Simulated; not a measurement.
## 2H-GdCl2 monolayer in a perpendicular field

What dipole does a perpendicular field induce in the 2H-GdCl2 monolayer, and does the gap follow? A positive field points along +c.

Method: plane-wave DFT, r2SCAN-D4, built-in PAW.

Most raw output is cut from this account.

## Step 1: Set-up

The cell holds 3 atoms: 2 Cl and 1 Gd. Cell: a = 3.818 Å, b = 3.818 Å, c = 38.574 Å, α = 90.0°, β = 90.0°, γ = 120.0°. Vacuum lies along c.

## Step 2: Relaxation

The starting cell is a guess, so the in-plane lattice and the atoms are relaxed first, with the slab cut off from its images along the normal.

input.yaml reads:

```yaml
crystal:
  lattice:
    - [3.818496, 0.0, 0.0]
    - [-1.909248, 3.3069145402, 0.0]
    - [0.0, 0.0, 38.574281441]
  atoms:
    - { symbol: Cl, position: [0.3333333333, 0.6666666667, 0.4510777479] }
    - { symbol: Gd, position: [0.0, 0.0, 0.5], spin: 7.0 }
    - { symbol: Cl, position: [0.3333333333, 0.6666666667, 0.5489222521] }
  periodic: [true, true, false]
magnetization:
  spin_polarized: true
kpoints:
  mp_grid: { grid: [12, 12, 1] }
hamiltonian:
  xc: r2scan
  dispersion: d4
scf:
  occupations: { method: fermi_dirac, width: 0.05 }
  convergence: { dr2_threshold: 1.0e-09 }
relax:
  f_tol: 0.004
  max_steps: 90
  cell: {}
output:
  write_potential: true
  write_density: true
  volumetric_format: npy
```

Launch:

```sh
$ dft run input.yaml --threads 4 --pin off --max-ram 6144MiB --backend cpu --events-out ev --progress --plain --runs-dir out
```

Wall time 2.2 min (4 threads of Intel Xeon Platinum 8375C at 2.90GHz (Ice Lake), shared host); peak memory 2 GiB; 8.4 min of CPU time.

Relaxation path:

| step | energy less that of the first step (eV) | largest force component (eV/Å) | volume (Å³) |
| --- | --- | --- | --- |
| 1 | 0.0000 | 1.0161 | 487.09 |
| 2 | -0.1733 | 0.2819 | 482.92 |
| 3 | -0.1934 | 0.0290 | 474.99 |
| 4 | -0.1963 | 0.0158 | 469.23 |
| 5 | -0.1965 | 0.0004 | 467.91 |
| 6* | -0.1958 | 0.0004 | 467.91 |

Relaxation steps marked * repeat the geometry before them on a plane-wave basis chosen anew for their cell, so energy and pressure can jump there.

Forces are held to the 12 operations that the run works with; a distortion that breaks them can't arise in this run.

| cell as run | before | after | change |
| --- | --- | --- | --- |
| a (Å) | 3.818 | 3.743 | -2.0 % |
| b (Å) | 3.818 | 3.743 | -2.0 % |

The atoms that moved most (Å, along periodic axes as changes of fractional coordinates times the final cell, across vacuum about the mean position):

| atom | dx | dy | dz | length |
| --- | --- | --- | --- | --- |
| Cl1 | 0.000 | 0.000 | 0.139 | 0.139 |
| Cl3 | 0.000 | 0.000 | -0.139 | 0.139 |

Final coordinates:

```xyz
3
Lattice="3.7425 0.0000 0.0000 -1.8713 3.2411 0.0000 0.0000 0.0000 38.5743" Properties=species:S:1:pos:R:3
Cl    0.0000    2.1608   17.5386
Gd    0.0000    0.0000   19.2871
Cl    0.0000    2.1608   21.0357
```

Numbers from this step:

- total moment: 8.000 μB
- site moments: 0.01116, 7.300, 0.01116 μB

Site moment by atom:

| atom | site moment (μB) |
| --- | --- |
| Cl1 | 0.01 |
| Gd2 | 7.30 |
| Cl3 | 0.01 |

The lattice constant a goes from 3.818 to 3.743 Å.

## Step 3: Atoms held, field 0

A sawtooth potential applies the field, turning back in the middle of the vacuum. With the dipole correction the typed value is the field outside the slab. The induced dipole is small, so the SCF threshold is tight.

The cell differs from the one that the last finished run ended in (c 38.574 → 21.497 Å).

input.yaml reads:

```yaml
crystal:
  lattice:
    - [3.7425301267, 0.0, 0.0]
    - [-1.8712650633, 3.2411261641, 0.0]
    - [0.0, 0.0, 21.4970577349]
  atoms:
    - { symbol: Cl, position: [0.3333333333, 0.6666666667, 0.4186619449], spin: 0.01 }
    - { symbol: Gd, position: [0.0, 0.0, 0.5], spin: 7.3 }
    - { symbol: Cl, position: [0.3333333333, 0.6666666667, 0.5813380551], spin: 0.01 }
magnetization:
  spin_polarized: true
kpoints:
  mp_grid: { grid: [12, 12, 1] }
  band_path:
    path: [[0, 0, 0], [0.5, 0, 0], [0.33333333, 0.33333333, 0], [0, 0, 0]]
    npoints: 16
hamiltonian:
  xc: r2scan
  dispersion: d4
scf:
  occupations: { method: fermi_dirac, width: 0.05 }
  convergence: { dr2_threshold: 1.0e-10 }
efield:
  axis: 3
  dipole_correction: true
  ramp_position: 0.97
  ramp_width: 0.06
  amplitude: 0
output:
  dos: { projected: true, e_range: [-6, 5] }
  bader: true
  write_potential: true
  write_density: true
  volumetric_format: npy
  elf: true
```

Elapsed: 29 s, on 4 threads; peak memory 1.3 GiB; 1.8 min of CPU time.

Numbers from this step:

- dipole along the normal: 2.62e-9 e·Å
- gap along the path: 0.8956 eV
- ionisation energy, upper face: 4.580 eV
- electron affinity, upper face: 3.685 eV
- gap, the smaller of path and mesh: 0.8956 eV

Running mean over a fixed 2.6 Å (it still follows the layers) of the planar mean; the ramp of the sawtooth is left out. The electron's electrostatic potential energy less the Fermi level by z:

| z (Å) | electron's electrostatic potential energy less the Fermi level (eV) |
| --- | --- |
| 3.0 | 4.19 |
| 3.5 | 4.19 |
| 4.0 | 4.19 |
| 4.5 | 4.18 |
| 5.0 | 4.18 |
| 5.5 | 4.18 |
| 6.0 | 4.17 |
| 6.5 | 4.12 |
| 7.0 | 3.82 |
| 7.5 | 2.50 |
| 8.0 | 0.403 |
| 8.5 | -1.42 |
| 9.0 | -3.51 |
| 9.5 | -6.40 |
| 10.0 | -8.27 |
| 10.5 | -8.24 |
| 11.0 | -8.24 |
| 11.5 | -8.26 |
| 12.0 | -6.38 |
| 12.5 | -3.50 |
| 13.0 | -1.41 |
| 13.5 | 0.415 |
| 14.0 | 2.51 |
| 14.5 | 3.82 |
| 15.0 | 4.12 |
| 15.5 | 4.17 |
| 16.0 | 4.18 |
| 16.5 | 4.18 |
| 17.0 | 4.18 |
| 17.5 | 4.19 |
| 18.0 | 4.19 |
| 18.5 | 4.19 |

The density of states has structure finer than the step of the table below, so its rows give means over 0.2 eV, whole bins alone (the curve runs from -6 to 2.16 eV). Peaks (eV: height): total -4.98: 24.8, 0.70: 68.1, 0.81: 49.5, 0.86: 56.2; up -5.53: 6.31, -4.98: 9.94, -0.95: 3.65; down -4.98: 14.9, 0.70: 68.1, 0.81: 49.5, 0.86: 56.2.

The density of states by energy, zero at the Fermi level of the run, which the smearing sets inside the gap; means over each step; values in states/eV a cell:

| energy (eV) | total | up | down |
| --- | --- | --- | --- |
| -5.8 | 4.31 | 0.926 | 3.38 |
| -5.6 | 3.54 | 2.13 | 1.41 |
| -5.4 | 7.21 | 3.17 | 4.04 |
| -5.2 | 5.00 | 2.36 | 2.63 |
| -5.0 | 13.2 | 6.02 | 7.14 |
| -4.8 | 3.70 | 2.25 | 1.45 |
| -4.6 | 0 | 0 | 0 |
| -4.4 | 0 | 0 | 0 |
| -4.2 | 0 | 0 | 0 |
| -4.0 | 0 | 0 | 0 |
| -3.8 | 0 | 0 | 0 |
| -3.6 | 0 | 0 | 0 |
| -3.4 | 0 | 0 | 0 |
| -3.2 | 0 | 0 | 0 |
| -3.0 | 0 | 0 | 0 |
| -2.8 | 0 | 0 | 0 |
| -2.6 | 0 | 0 | 0 |
| -2.4 | 0 | 0 | 0 |
| -2.2 | 0 | 0 | 0 |
| -2.0 | 0 | 0 | 0 |
| -1.8 | 0 | 0 | 0 |
| -1.6 | 0 | 0 | 0 |
| -1.4 | 0 | 0 | 0 |
| -1.2 | 0.356 | 0.356 | 0 |
| -1.0 | 2.47 | 2.47 | 0 |
| -0.8 | 1.30 | 1.30 | 0 |
| -0.6 | 0.750 | 0.750 | 0 |
| -0.4 | 0.174 | 0.174 | 0 |
| -0.2 | 0 | 0 | 0 |
| 0.0 | 0 | 0 | 0 |
| 0.2 | 0 | 0 | 0 |
| 0.4 | 0.0313 | 0 | 0.0313 |
| 0.6 | 10.1 | 0 | 10.1 |
| 0.8 | 30.2 | 0 | 30.2 |
| 1.0 | 1.34 | 0 | 1.34 |
| 1.2 | 1.26 | 0 | 1.26 |
| 1.4 | 2.92 | 0.721 | 2.20 |
| 1.6 | 1.67 | 0.830 | 0.838 |
| 1.8 | 1.23 | 0.898 | 0.337 |
| 2.0 | 1.01 | 0.981 | 0.0312 |

Projected DOS per atom over height of the atomic layer and energy from the Fermi level. Layers: Cl Gd Cl from below.

Values in states/eV, 22 rows by 3 columns, each cell a mean:
```
 0.1  0.9  0.1
 0.1  1.5  0.1
 0.1  1.6  0.1
 0.0 13.6  0.0
 0.0  5.0  0.0
 0.0  0.0  0.0
 0.0  0.0  0.0
 0.1  0.6  0.1
 0.1  1.6  0.1
 0.0  0.0  0.0
 0.0  0.0  0.0
 0.0  0.0  0.0
 0.0  0.0  0.0
 0.0  0.0  0.0
 0.0  0.0  0.0
 0.0  0.0  0.0
 0.0  0.0  0.0
 0.0  0.0  0.0
 0.9  0.1  0.9
 4.4  0.9  4.4
 2.7  0.8  2.7
 1.9  0.8  1.9
```
Columns: height of the atomic layer (Å) from 9 to 12.5; rows upwards: energy from the Fermi level (eV) from -5.96 to 2.14.

Projected DOS per atom, spin up over height of the atomic layer and energy from the Fermi level. Layers: Cl Gd Cl from below.

Ten even steps from '0' (0.00 states/eV) to '9' (2.08 states/eV), each cell a mean:
```
040
030
010
000
000
000
000
020
070
000
000
000
000
000
000
000
000
000
202
929
525
222
```
Columns: height of the atomic layer (Å) from 9 to 12.5; rows upwards: energy from the Fermi level (eV) from -5.96 to 2.14.

Projected DOS per atom, spin down over height of the atomic layer and energy from the Fermi level. Layers: Cl Gd Cl from below.

Ten even steps from '_' (0.0 states/eV) to '@' (13.6 states/eV), each cell a mean:
```
______
______
__..__
__@@__
__--__
______
______
______
______
______
______
______
______
______
______
______
______
______
______
..__..
..__..
______
```
Columns: height of the atomic layer (Å) from 9 to 12.5; rows upwards: energy from the Fermi level (eV) from -5.96 to 2.14.

Deep bands are left out, so band numbers here count from the lowest band kept and differ from the log's. Electronic bands along the path, in eV, zero at the Fermi level of the run, which the smearing sets inside the gap; # counts the bands kept:

| point | up #14 | up #15 | up #16 | up #17 | down #7 | down #8 | down #9 | down #10 |
| --- | --- | --- | --- | --- | --- | --- | --- | --- |
| Γ | -0.40 | 1.33 | 1.33 | 1.64 | 0.50 | 0.81 | 0.81 | 0.83 |
| halfway | -0.92 | 1.84 | 2.17 | 2.42 | 0.59 | 0.73 | 0.74 | 0.75 |
| M | -1.14 | 2.69 | 3.11 | 3.68 | 0.68 | 0.70 | 0.71 | 0.74 |
| halfway | -0.85 | 2.57 | 3.06 | 3.54 | 0.67 | 0.69 | 0.70 | 0.71 |
| K | -0.49 | 2.14 | 3.12 | 3.34 | 0.67 | 0.68 | 0.70 | 0.71 |
| halfway | -0.94 | 1.67 | 2.65 | 2.75 | 0.60 | 0.71 | 0.72 | 0.76 |
| Γ | -0.40 | 1.33 | 1.33 | 1.64 | 0.50 | 0.81 | 0.81 | 0.83 |

Spin density in the ca plane at fractional y = 0.667, with atoms of Cl within 0.2 Å of it.

Ten even steps from '0' (-0.01 e/Å³) to '9' (0.11 e/Å³), each cell a mean:
```
00000000000000000001112588521110000000000000
00000000000000000001112599521110000000000000
00000000000000000001112488521110000000000000
00000000000000000000111345311100000000000000
00000000000000000110001122110001100000000000
00000000000000001111000011000011110000000000
00000000000000001121000000000012110000000000
00000000000000001111000111100011110000000000
00000000000000000110001222210001100000000000
00000000000000000000111355311100000000000000
```
Columns run along c (16.0 Å, from fractional 0.09 to 0.83 of the cell), rows up along a (3.7 Å). Atoms in or near the plane, at fractional coordinates: Cl at (0.42, 0.33), Cl at (0.58, 0.33).

Valence density in the ca plane at fractional y = 0.667, with atoms of Cl within 0.2 Å of it. It is the smooth field of the valence electrons, not physical close to the nuclei.

Ten even steps from '0' (0.0 e/Å³) to '9' (1.6 e/Å³), each cell a mean:
```
00000000000000000000000122100000000000000000
00000000000000000000000122100000000000000000
00000000000000000000000122100000000000000000
00000000000000000012221111112221000000000000
00000000000000000147762100125774100000000000
00000000000000000289794100149888300000000000
00000000000000000396395100159359300000000000
00000000000000000279994100149997200000000000
00000000000000000136652100124663100000000000
00000000000000000011211111111211000000000000
```
Columns run along c (16.0 Å, from fractional 0.09 to 0.83 of the cell), rows up along a (3.7 Å). Atoms in or near the plane, at fractional coordinates: Cl at (0.42, 0.33), Cl at (0.58, 0.33).

ELF of down spins in the ca plane at fractional y = 0.667, with atoms of Cl within 0.2 Å of it. It is the smooth field of the valence electrons, not physical close to the nuclei.

Ten even steps from '0' (0.00) to '9' (0.88), each cell a mean:
```
00000000000000000122210255201222100000000000
00000000000000000000000367300000000000000000
00000000000000000134420144102443200000000000
00000000000000013688874100147888641000000000
00000000000000136899998400489999863100000000
00000000000000147998789611699789984200000000
00000000000000258996489722798469985200000000
00000000000000147998799611699789974100000000
00000000000000136899997300379999863100000000
00000000000000013578873111137887531000000000
```
Columns run along c (16.0 Å, from fractional 0.09 to 0.83 of the cell), rows up along a (3.7 Å). Atoms in or near the plane, at fractional coordinates: Cl at (0.42, 0.33), Cl at (0.58, 0.33).

The gap is 0.90 eV, with the valence edge 4.58 eV and the conduction edge 3.68 eV under the upper vacuum level. Spin-orbit coupling, left out in this run, matters for the bands of elements this heavy.

## Step 4: Atoms held, field 0.1 V/Å

input.yaml: that of step 3 with these lines changed.

```diff
@@ -25,8 +25,6 @@
   dipole_correction: true
-  ramp_position: 0.97
-  ramp_width: 0.06
-  amplitude: 0
+  ramp_position: 0.9405
+  ramp_width: 0.1191
+  amplitude: 0.1
 output:
-  dos: { projected: true, e_range: [-6, 5] }
-  bader: true
   write_potential: true
@@ -34,2 +32 @@
   volumetric_format: npy
-  elf: true
```

Elapsed: 26 s, on 4 threads; peak memory 1.3 GiB; 97 s of CPU time.

The dipole is 0.0300 e·Å, and the gap 0.896 eV.

## Step 5: Single point, field -0.1 V/Å

input.yaml: that of step 4 with these lines changed.

```diff
@@ -27,3 +27,3 @@
   ramp_width: 0.1191
-  amplitude: 0.1
+  amplitude: -0.1
 output:
```

Wall time 26 s (4 threads); peak memory 1.3 GiB.

The dipole is -0.0300 e·Å, and the gap 0.896 eV.

## Step 6: Atoms held, field 0.2 V/Å

input.yaml: that of step 5 with these lines changed.

```diff
@@ -27,3 +27,3 @@
   ramp_width: 0.1191
-  amplitude: -0.1
+  amplitude: 0.2
 output:
```

Wall time 25 s (4 threads); peak memory 1.3 GiB.

The dipole is 0.0600 e·Å, and the gap 0.896 eV.

## Step 7: Single point, field -0.2 V/Å

input.yaml: that of step 6 with these lines changed.

```diff
@@ -27,3 +27,3 @@
   ramp_width: 0.1191
-  amplitude: 0.2
+  amplitude: -0.2
 output:
```

Elapsed: 26 s, on 4 threads; peak memory 1.3 GiB; 1.7 min of CPU time.

The dipole is -0.0600 e·Å, and the gap 0.896 eV.

## Step 8: Atoms held, field 0.35 V/Å

input.yaml: that of step 7 with these lines changed.

```diff
@@ -25,6 +25,8 @@
   dipole_correction: true
-  ramp_position: 0.9405
-  ramp_width: 0.1191
-  amplitude: -0.2
+  ramp_position: 0.9132
+  ramp_width: 0.1736
+  amplitude: 0.35
 output:
+  dos: { projected: true, e_range: [-6, 5] }
+  bader: true
   write_potential: true
@@ -32 +34,2 @@
   volumetric_format: npy
+  elf: true
```

Elapsed: 29 s, on 4 threads; peak memory 1.3 GiB; 1.9 min of CPU time.

The dipole is 0.105 e·Å, and the gap 0.896 eV.

## Step 9: Response, atoms held

This step: plane-wave DFT, r2SCAN-D4, built-in PAW; response to a field along the normal, atoms held.

The dipoles give the slope, and the difference of two potentials shows where the field is screened.

Numbers from this step:

```
equivalent conductor thickness p/(ε₀AE) : 4.474 Å
distance between the outer atoms        : 3.497 Å
```

Table of dipole of the cell by applied field:

| applied field (V/Å) | dipole of the cell (e·Å) |
| --- | --- |
| -0.200 | -0.0600 |
| -0.100 | -0.0300 |
| 0.000 | 0 |
| 0.100 | 0.0300 |
| 0.200 | 0.0600 |
| 0.350 | 0.105 |

The total moment stays at 8.00 μB for applied field from -0.2 to 0.35 V/Å.

(Continued in part 2 of 2.)

[Logs are printed without paths, hosts, clocks, repeated set-up lines and the standing remarks that a program may print on its own settings, such as how far it seeks lower states.]

[Hosts, paths, dates, database ids (printed as entryN), source tags and the programs' standing remarks are cut or masked in the printed files.]

[Maps of the electrostatic potential energy from the program leave out the sawtooth potential of an applied field or a dipole correction, so their vacuum need not be flat; planar profiles and work functions include it.]
